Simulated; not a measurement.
## 1 ML Co on W(001), 2 substrate layers: which magnetic order is lowest

A self-consistent run ends on one state, which hangs on the start. Several orders of 1 ML Co on W(001), 2 substrate layers are therefore started and their energies compared.

Program: an electronic-structure code. Level of theory: LDA; plane-wave spin-polarised DFT, collinear, PAW, self-consistent single point; PAW set soft_1. Results are calculated unless marked as measured.

### Step 1. Starting point

The cell holds 3 atoms: 2 W and 1 Co. Its edges and angles: a = 3.165 Å, b = 3.165 Å, c = 16.946 Å, α = 90.0°, β = 90.0°, γ = 90.0°. pseudomorphic film on a typed substrate lattice, hard-sphere layer spacings, unrelaxed, 14 A of vacuum. Vacuum lies along c.

### Step 2. Start 1: ferro +

The first start has every moment pointing the same way.

File input.yaml:

```yaml
crystal:
  lattice:
    - [3.16469, 0.0, 0.0]
    - [0.0, 3.16469, 0.0]
    - [0.0, 0.0, 16.945653]
  atoms:
    - { symbol: W, position: [0.0, 0.0, 0.413085] }
    - { symbol: W, position: [0.5, 0.5, 0.506463] }
    - { symbol: Co, position: [0.0, 0.0, 0.586915], spin: 2.0 }
magnetization:
  spin_polarized: true
kpoints:
  mp_grid: { grid: [14, 14, 1] }
hamiltonian:
  xc: lda
  pseudopotentials: { kind: paw, paw: { folder: soft_1 }, xc_functional: pbe }
scf:
  occupations: { method: fermi_dirac, width: 0.05 }
  lower_state_search: "off"
checkpoint:
  write: ground.run
  compress: false
  write_wavefunctions: false
  write_every: 100000
```

Run with:

```bash
dft run input.yaml --threads 4 --pin off --max-ram 8192MiB --backend cpu --events-out ev --progress --plain --runs-dir out
```

Numbers of over 12 decimals in the logs are rounded to 6 here.

What it wrote:

```text
Engine: dft, aarch64-unknown-linux-gnu
Pseudopotentials: kind: paw
Pseudopotential: W, paw, valence charge 14, recommended cutoff 420 eV (normal), soft_1/W.paw
Pseudopotential: Co, paw, valence charge 17, recommended cutoff 420 eV (normal), soft_1/Co.paw
Functional definition: SPW92
  exchange = slater_x
  correlation = pw_c
Crystal: 3 atoms, lattice volume = 169.715 Å³
Basis set: ecut = 420 eV, 3337 PW (Γ)
Bands: 29, of which v1, the nominal top of the filled ones, is band 23 counted from 1 (22 counted from 0)
Symmetry: 8 space group operations
Space group: P4mm (ITA 99), of the structure as read, at distance tolerance 5.5e-5 Å
Magnetic group: BNS 99.163 (UNI 823), of the structure as read, at distance tolerance 5.5e-5 Å
k-points: 36 of 196
Non-local potential: W, projectors of the file, l = 0: 3, l = 1: 2, l = 2: 2, l = 3: 1
Non-local potential: Co, projectors of the file, l = 0: 3, l = 1: 2, l = 2: 3, l = 3: 1
PAW form: soft (Blöchl's): semilocal exchange-correlation on the pseudo side does not see the compensation charge
PAW frozen core: W, regenerated for the run's functional, and the local potential with it (the file was generated under x = pbe(κ = 0.804, μ = 0.219515), c = pbe(β = 0.066725))
PAW frozen core: Co, regenerated for the run's functional, and the local potential with it (the file was generated under x = pbe(κ = 0.804, μ = 0.219515), c = pbe(β = 0.066725))
PAW one-centre angular grid: W, 590 points (default); XC on 64 Gauss nodes
PAW one-centre angular grid: Co, 590 points (default); XC on 64 Gauss nodes
Initial density: superposition of atomic densities (neutral atoms: chi_scale 0, normalization atom)
Starting moments: Σ|m| = 2 μB on 1 of 3 sites
Initial wavefunctions: pseudopotential atomic-orbital guess
Functional: x = slater, c = lda
SCF iter   1: F=—  HF=-25321.888536 eV  |F-HF|=—  |Δ(HF+E_count)|=         —  Δρ=1.00e-1 (↑2.95e-2 ↓1.00e-1)  dr2=6.11e1  dr2_m=2.50e0  M=1.009 μB ∫|m|=1.079 μB  β_m=0.30  ethr=3.10e-3  ⟨swp⟩=8.2  Hψ=10512  notcnv=0
preconditioner: auto → LDOS  [metal: Δε(μ)=0.007 eV  Ē_g=4.973 eV  σ=0.050 eV  W_gap=0.03  n_scr=30 (ndim 8)  ℏωp=13.1 eV  f_vac=0.599  D(μ)=4.93/eV (n_scr^D=40)]
spin=Collinear: LDOS preconditioning applied to the charge; magnetization (m = ρ↑ − ρ↓) channel mixes plain (no charge-response kernel on spin).
SCF iter   2: F=—  HF=-25319.641214 eV  |F-HF|=—  |Δ(HF+E_count)|=    2.25e0  Δρ=6.96e-2 (↑1.85e-2 ↓6.96e-2)  dr2=2.84e1  dr2_m=1.24e0  M=0.840 μB ∫|m|=0.930 μB  β_m=0.30  ethr=3.10e-3  ⟨swp⟩=3.0  Hψ=4157  notcnv=0  defer=22
SCF iter   3: F=—  HF=-25318.704742 eV  |F-HF|=—  |Δ(HF+E_count)|=   9.36e-1  Δρ=2.60e-2 (↑1.15e-2 ↓2.60e-2)  dr2=3.24e0  dr2_m=2.73e-1  M=0.913 μB ∫|m|=1.082 μB  β_m=0.30  ethr=3.10e-3  ⟨swp⟩=4.1  Hψ=4710  notcnv=0  defer=22
SCF iter   4: F=—  HF=-25318.644979 eV  |F-HF|=—  |Δ(HF+E_count)|=   5.98e-2  Δρ=3.26e-2 (↑8.54e-3 ↓3.26e-2)  dr2=5.41e0  dr2_m=2.68e-1  M=0.786 μB ∫|m|=0.953 μB  β_m=0.30  ethr=3.10e-3  ⟨swp⟩=2.7  Hψ=3718  notcnv=0  defer=14
SCF iter   5: F=—  HF=-25318.553548 eV  |F-HF|=—  |Δ(HF+E_count)|=   9.14e-2  Δρ=1.28e-2 (↑8.16e-3 ↓1.28e-2)  dr2=1.05e0  dr2_m=2.19e-2  M=1.039 μB ∫|m|=1.259 μB  β_m=1.00  ethr=3.10e-3  ⟨swp⟩=2.2  Hψ=2838  notcnv=0  defer=14
SCF iter   6: F=—  HF=-25318.526880 eV  |F-HF|=—  |Δ(HF+E_count)|=   2.67e-2  Δρ=8.96e-3 (↑2.38e-3 ↓8.96e-3)  dr2=2.30e-1  dr2_m=3.84e-2  M=0.880 μB ∫|m|=1.144 μB  β_m=0.30  ethr=2.34e-3  ⟨swp⟩=1.9  Hψ=2833  notcnv=0  defer=13
SCF iter   7: F=—  HF=-25318.534016 eV  |F-HF|=—  |Δ(HF+E_count)|=   7.14e-3  Δρ=3.49e-3 (↑3.49e-3 ↓1.78e-3)  dr2=9.23e-2  dr2_m=1.52e-3  M=0.946 μB ∫|m|=1.212 μB  β_m=1.00  ethr=5.10e-4  ⟨swp⟩=2.0  Hψ=2610  notcnv=0  defer=13
SCF iter   8: F=—  HF=-25318.535267 eV  |F-HF|=—  |Δ(HF+E_count)|=   1.25e-3  Δρ=1.72e-3 (↑1.72e-3 ↓5.19e-4)  dr2=1.18e-2  dr2_m=1.35e-3  M=0.912 μB ∫|m|=1.190 μB  β_m=0.30  ethr=2.05e-4  ⟨swp⟩=1.2  Hψ=2135  notcnv=0  defer=13
SCF iter   9: F=—  HF=-25318.536150 eV  |F-HF|=—  |Δ(HF+E_count)|=   8.82e-4  Δρ=1.44e-3 (↑1.44e-3 ↓9.98e-4)  dr2=1.66e-3  dr2_m=2.24e-3  M=0.897 μB ∫|m|=1.175 μB  β_m=0.30  ethr=2.62e-5  ⟨swp⟩=1.4  Hψ=2303  notcnv=0  defer=13
Mixer restart at iter 9: flushing history
spin-set hold released at iteration 9 (site moments contracting): the magnetisation degrees of freedom join the quasi-Newton model from the next iteration; the mixer history was flushed
[...]
SCF iter  23: F=-25318.538871 eV  HF=-25318.538871 eV  |F-HF|=1.85e-8  |Δ(HF+E_count)|=   3.19e-7  Δρ=1.36e-6 (↑7.61e-7 ↓1.36e-6)  dr2=2.04e-8  dr2_m=4.45e-10  M=0.693 μB ∫|m|=0.934 μB  β_m=1.00  ethr=1.71e-11  ⟨swp⟩=1.0  Hψ=6762  notcnv=0  κ⁻¹=4.0e-4(r=2)
iter 24 met the thresholds in force, and the SCF goes on: an eigenvalue changes by 4.19 meV, over its tolerance of 1.00 meV (output.eigenvalues, Limitations)
SCF iter  24: F=-25318.538871 eV  HF=-25318.538871 eV  |F-HF|=2.28e-8  |Δ(HF+E_count)|=  5.68e-10  Δρ=1.97e-6 (↑1.34e-6 ↓1.97e-6)  dr2=2.50e-8  dr2_m=5.78e-10  M=0.693 μB ∫|m|=0.934 μB  β_m=1.00  ethr=1.71e-11  ⟨swp⟩=1.0  Hψ=5275  notcnv=0  κ⁻¹=8.9e-5(r=3)
iter 25 met the thresholds in force, and the SCF goes on: an eigenvalue changes by 6.13 meV, over its tolerance of 1.00 meV (output.eigenvalues, Limitations)
SCF iter  25: F=-25318.538871 eV  HF=-25318.538871 eV  |F-HF|=4.09e-9  |Δ(HF+E_count)|=   1.30e-9  Δρ=7.12e-7 (↑5.35e-7 ↓7.12e-7)  dr2=4.51e-9  dr2_m=1.44e-10  M=0.693 μB ∫|m|=0.934 μB  β_m=1.00  ethr=1.71e-11  ⟨swp⟩=1.0  Hψ=5126  notcnv=0  κ⁻¹=1.8e-5(r=4)
iter 26 met the thresholds in force, and the SCF goes on: an eigenvalue changes by 1.72 meV, over its tolerance of 1.00 meV (output.eigenvalues, Limitations)
SCF iter  26: F=-25318.538871 eV  HF=-25318.538871 eV  |F-HF|=2.51e-10  |Δ(HF+E_count)|=  2.98e-10  Δρ=3.93e-7 (↑3.69e-7 ↓3.93e-7)  dr2=4.15e-10  dr2_m=1.16e-10  M=0.693 μB ∫|m|=0.934 μB  β_m=1.00  ethr=1.00e-11  ⟨swp⟩=1.0  Hψ=5131  notcnv=0  κ⁻¹=1.4e-6(r=5)
iter 27 met the thresholds in force, and the SCF goes on: an eigenvalue changes by 1.35 meV, over its tolerance of 1.00 meV (output.eigenvalues, Limitations)
SCF iter  27: F=-25318.538871 eV  HF=-25318.538871 eV  |F-HF|=1.86e-10  |Δ(HF+E_count)|=  2.11e-10  Δρ=2.03e-7 (↑1.15e-7 ↓2.03e-7)  dr2=2.94e-10  dr2_m=1.86e-11  M=0.693 μB ∫|m|=0.934 μB  β_m=1.00  ethr=1.00e-12  ⟨swp⟩=1.0  Hψ=5982  notcnv=0  κ⁻¹=1.3e-6(r=6)
SCF iter  28: F=-25318.538871 eV  HF=-25318.538871 eV  |F-HF|=8.00e-11  |Δ(HF+E_count)|=  3.64e-11  Δρ=1.35e-7 (↑1.15e-7 ↓1.35e-7)  dr2=1.12e-10  dr2_m=3.35e-12  M=0.693 μB ∫|m|=0.934 μB  ethr=1.00e-12  ⟨swp⟩=1.0  Hψ=5173  notcnv=0
SCF 1 converged in 28 iterations: F = -25318.538871 eV  dr2 = 1.12e-10
  greatest PAW one-centre occupation: 1.002 electrons in one spin orbital (limit 2), on the Co atom at site 2 (counted from 0), in its partial waves of l = 1
SCF converged after 28 iterations
an eigenvalue changed by more than its tolerance at an iteration that met the thresholds in force, so the SCF went on 7 times, its first undamped step at iteration 21: the last check found none over its tolerance
Magnetization: 0.6933 μB (22.8466 up, 22.1534 down)
Absolute magnetization: 0.9370 μB (∫|ρ↑−ρ↓|, with the PAW one-centre terms)
Spin contamination: 0.0984 ħ² per cell (⟨S²⟩ above its minimum at these occupations)
Per-site moments (μB) at R_I (Å): [(0.0052173, 1.130541), (-0.027285, 1.080896), (0.732364, 1.080896)]
Free energy (F): -25318.538871 eV
Harris-Foulkes:  -25318.538871 eV  (|F-HF|=8.00e-11)
Internal energy: -25318.494324 eV  (E = F + TS)
E sigma→0 (E₀):  -25318.516597 eV
Entropy (-TS):   -0.044547 eV (-14.849 meV/atom)
Fermi energy:    1.906494 eV
--- Per-component energies (eV) ---
  E_band       = -1246.165070
  E_kinetic    = 1125.026545
  E_local      = -32820.523212  (includes V_loc(G=0)·N_el)
  E_nonlocal   = 405.186463
  E_hartree    = 15755.426620
  E_xc         = -614.230332
  E_vxc        = -569.604996  (∫ρ·V_xc dr)
  E_paw        = -18160.783362  (= ΣΔE_a)
  E_vpaw       = -897.103605  (= ΣTr[D̂ρ^β])
  E_aug_tail   = 0.000256  (compensation charges beyond the density's cutoff)
  E_ewald      = 8990.417948
  E_core_change = 0.984750  (= ΣΔE_core)
  E_smearing   = -0.044547  (= −TS)
  E_closure    = -0.000000  (closes the sum)
  Σ components = -25318.538871   (vs F -25318.538871, Δ=0.00e0)
```

The job ended after 22 s (4 threads of Arm Neoverse V1, shared host; peak memory 0.57 GiB).

Site moment by atom:

| atom | site moment (μB) |
| --- | --- |
| W1 | 0.005 |
| W2 | -0.027 |
| Co3 | 0.732 |

The run ends ferromagnetic, with moments up to 0.732 μB.

### Step 3. Order 2, typed as antiferro q=(1/2,1/2,0) +−

Wavevectors q are in fractions of the reciprocal vectors of the first cell as typed.

Opposed moments come next; the k mesh has the same density, so that energies compare.

The cell is doubled to 6 atoms to hold this order.

input.yaml, the sections that differ from step 2:

```yaml
crystal:
  lattice:
    - [6.32938, 0.0, 0.0]
    - [3.16469, 3.16469, 0.0]
    - [0.0, 0.0, 16.945653]
  atoms:
    - { symbol: W, position: [0.0, 0.0, 0.413085] }
    - { symbol: W, position: [0.5, 0.0, 0.413085] }
    - { symbol: W, position: [0.0, 0.5, 0.506463] }
    - { symbol: W, position: [0.5, 0.5, 0.506463] }
    - { symbol: Co, position: [0.0, 0.0, 0.586915], spin: 2.0 }
    - { symbol: Co, position: [0.5, 0.0, 0.586915], spin: -2.0 }
kpoints:
  mp_grid: { grid: [7, 14, 1] }
# magnetization, hamiltonian, scf, checkpoint: as in step 2
```

What it wrote:

```text
[...]
Crystal: 6 atoms, lattice volume = 339.430 Å³
Basis set: ecut = 420 eV, 6681 PW (Γ)
Bands: 57, of which v1, the nominal top of the filled ones, is band 45 counted from 1 (44 counted from 0)
Symmetry: 8 space group operations
[...]
k-points: 20 of 98
[...]
Starting moments: Σ|m| = 4 μB on 2 of 6 sites
Starting magnetic order: antiferromagnet; a translation exchanges its spin sublattices: spin-degenerate at every k-point
[...]
the translation (0.5, 0, 0) carries every atom to within crystal.symmetry.tolerance of an atom of its element with the starting moment reversed, but both spin channels are solved: the dense FFT box has an odd point count along it
SCF iter   1: F=—  HF=-50643.751063 eV  |F-HF|=—  |Δ(HF+E_count)|=         —  Δρ=7.43e-2 (↑7.43e-2 ↓7.42e-2)  dr2=1.13e2  dr2_m=5.67e0  M=-0.000 μB ∫|m|=1.461 μB  β_m=0.30  ethr=3.10e-3  ⟨swp⟩=8.0  Hψ=9972  notcnv=0  defer=8
[...]
SCF iter  17: F=—  HF=-50637.195491 eV  |F-HF|=—  |Δ(HF+E_count)|=   7.61e-4  Δρ=1.08e-3 (↑1.08e-3 ↓1.08e-3)  dr2=2.85e-2  dr2_m=6.68e-5  M=-0.000 μB ∫|m|=3.574 μB  β_m=0.30  ethr=1.28e-7  ⟨swp⟩=2.5  Hψ=4153  notcnv=0  defer=56
[...]
spin-set hold released at iteration 17 (site moments' squared step at or under half its running peak, from the soft ceiling on): the magnetisation degrees of freedom join the quasi-Newton model from the next iteration; the mixer history was flushed
SCF iter  18: F=—  HF=-50637.196334 eV  |F-HF|=—  |Δ(HF+E_count)|=   8.42e-4  Δρ=8.57e-4 (↑8.57e-4 ↓8.57e-4)  dr2=2.10e-2  dr2_m=1.26e-4  M=-0.000 μB ∫|m|=3.580 μB  β_m=0.60  ethr=1.28e-7  ⟨swp⟩=2.0  Hψ=4042  notcnv=0  defer=56
[...]
SCF iter  36: F=-50637.197057 eV  HF=-50637.197057 eV  |F-HF|=1.09e-10  |Δ(HF+E_count)|=  3.64e-11  Δρ=1.29e-7 (↑1.29e-7 ↓7.96e-8)  dr2=1.48e-10  dr2_m=1.44e-11  M=0.000 μB ∫|m|=3.587 μB  ethr=1.00e-12  ⟨swp⟩=1.1  Hψ=5066  notcnv=0
SCF 1 converged in 36 iterations: F = -50637.197057 eV  dr2 = 1.48e-10
[...]
SCF converged after 36 iterations
[...]
Magnetization: 0.0000 μB (45.0000 up, 45.0000 down)
Absolute magnetization: 3.5932 μB (∫|ρ↑−ρ↓|, with the PAW one-centre terms)
[...]
Per-site moments (μB) at R_I (Å): [(0.166565, 1.130541), (-0.166565, 1.130541), (-4.101766038936154e-8, 1.080896), (-4.101766068199768e-8, 1.080896), (1.393949, 1.080896), (-1.393949, 1.080896)]
Free energy (F): -50637.197057 eV
[...]
Internal energy: -50637.112848 eV  (E = F + TS)
E sigma→0 (E₀):  -50637.154952 eV
Entropy (-TS):   -0.084210 eV (-14.035 meV/atom)
Fermi energy:    1.919889 eV
[...]
```

Wall time 60 s (4 threads); peak memory 1 GiB.

Site moment by atom:

| atom | site moment (μB) |
| --- | --- |
| W1 | 0.17 |
| W2 | -0.17 |
| W3 | 0.00 |
| W4 | 0.00 |
| Co5 | 1.39 |
| Co6 | -1.39 |

The run ends antiferromagnetic, with moments up to 1.39 μB, 19.9 meV an atom below the first run in free energy.

### Step 4. Order 3, typed as antiferro q=(0,1/2,0) +−

A self-consistent run from these starting moments shows which magnetic state they lead to.

The cell is doubled to 6 atoms to hold this order.

This run holds the same structure in another cell (a 6.329 → 3.165 Å, b 4.476 → 6.329 Å, γ 45.0 → 90.0°).

input.yaml, the sections that differ from step 3:

```yaml
crystal:
  lattice:
    - [3.16469, 0.0, 0.0]
    - [0.0, 6.32938, 0.0]
    - [0.0, 0.0, 16.945653]
  atoms:
    - { symbol: W, position: [0.0, 0.0, 0.413085] }
    - { symbol: W, position: [0.0, 0.5, 0.413085] }
    - { symbol: W, position: [0.5, 0.25, 0.506463] }
    - { symbol: W, position: [0.5, 0.75, 0.506463] }
    - { symbol: Co, position: [0.0, 0.0, 0.586915], spin: 2.0 }
    - { symbol: Co, position: [0.0, 0.5, 0.586915], spin: -2.0 }
kpoints:
  mp_grid: { grid: [14, 7, 1] }
# magnetization, hamiltonian, scf, checkpoint: as in step 3
```

What it wrote:

```text
[...]
Crystal: 6 atoms, lattice volume = 339.430 Å³
Basis set: ecut = 420 eV, 6631 PW (Γ)
Bands: 57, of which v1, the nominal top of the filled ones, is band 45 counted from 1 (44 counted from 0)
Symmetry: 4 space group operations
[...]
k-points: 32 of 98
[...]
Starting moments: Σ|m| = 4 μB on 2 of 6 sites
[...]
Per-site moments (μB) at R_I (Å): [(0.123768, 1.130541), (-0.123768, 1.130541), (-7.183465065093703e-8, 1.080896), (-7.183465091282825e-8, 1.080896), (1.198222, 1.080896), (-1.198222, 1.080896)]
Free energy (F): -50637.137579 eV
[...]
Internal energy: -50637.057742 eV  (E = F + TS)
E sigma→0 (E₀):  -50637.097661 eV
Entropy (-TS):   -0.079837 eV (-13.306 meV/atom)
Fermi energy:    1.953383 eV
[...]
[key lines of the parts left out:]
SCF converged after 27 iterations
Magnetization: 0.0000 μB (45.0000 up, 45.0000 down)
```

It took 82 s on 4 threads; peak memory 1.2 GiB; 5.2 min of CPU time.

Site moment by atom:

| atom | site moment (μB) |
| --- | --- |
| W1 | 0.12 |
| W2 | -0.12 |
| W3 | 0.00 |
| W4 | 0.00 |
| Co5 | 1.20 |
| Co6 | -1.20 |

The run ends antiferromagnetic, with moments up to 1.20 μB, 9.97 meV an atom below the first run in free energy.

### Step 5. Ranking

Lowest of the starts tried; no proof of the ground state. Ranking, by row:

| typed order | final state | order kept | energy over the lowest (meV an atom) | energy (meV a magnetic atom) | largest moment (μB) | net moment (μB a cell) | atoms |
| --- | --- | --- | --- | --- | --- | --- | --- |
| antiferro q=(1/2,1/2,0) +- | antiferromagnetic | yes | 0 | 0 | 1.394 | 0 | 6 |
| antiferro q=(0,1/2,0) +- | antiferromagnetic | yes | 9.913 | 29.74 | 1.198 | 0 | 6 |
| ferro + | ferromagnetic | yes | 19.89 | 59.66 | 0.732 | 0.693 | 3 |

### Step 6. Do the couplings give these energies?

Couplings from a run on the lowest state (constrained moments), for some of the shells:

| pair | distance (Å) | mean J (meV) | range within the shell (meV) |
| --- | --- | --- | --- |
| Co–Co | 3.16 | -12.0 | 0 |
| Co–Co | 4.48 | 0.461 | 0 |

With E = −Σ J e·e over ordered pairs, summed pair by pair out to 6.33 Å, the orders cost (meV a magnetic atom):

| typed order | self-consistent | from the couplings |
| --- | --- | --- |
| antiferro q=(1/2,1/2,0) +- | 0.0 | 0.0 |
| antiferro q=(0,1/2,0) +- | 29.7 | 51.9 |
| ferro + | 59.7 | 96.4 |

### Step 7. What came out

```json
{"lowest state found": "antiferromagnetic (typed antiferro q=(1/2,1/2,0) +−)", "largest site moment in that state": "1.39 μB", "net moment a cell in that state": "0 μB", "next state": "antiferromagnetic, 29.7 meV a magnetic atom higher"}
```

In words: Of the runs that finished, the antiferromagnetic state from the start «antiferro q=(1/2,1/2,0) +−» lies lowest, with moments up to 1.39 μB, 30 meV a magnetic atom below the next, another antiferromagnetic state. The couplings rank the orders as the self-consistent runs do; the largest miss is 36.7 meV, on an order at 59.7 meV.

Caveats: Only free energies at a smearing of 0.05 eV are compared; with states at the Fermi level the differences shift at zero width. Only the starts of this study were tried, which is no proof of the ground state: further patterns and wavevectors are not in the ranking. The program's own search for lower states was off in the run that this rests on.

[Logs and program files are shortened in this print: banners, set-up blocks, solver, clock and traceback lines can be left out without a mark of their own.]

[Logs are printed without paths, hosts, clocks, repeated set-up lines and the standing remarks that a program may print on its own settings, such as how far it seeks lower states.]

[Hosts, paths, dates, database ids (printed as entryN), source tags and the programs' standing remarks are cut or masked in the printed files.]

[Where a cell is said to come from a database of computed structures, the database is the Materials Project.]
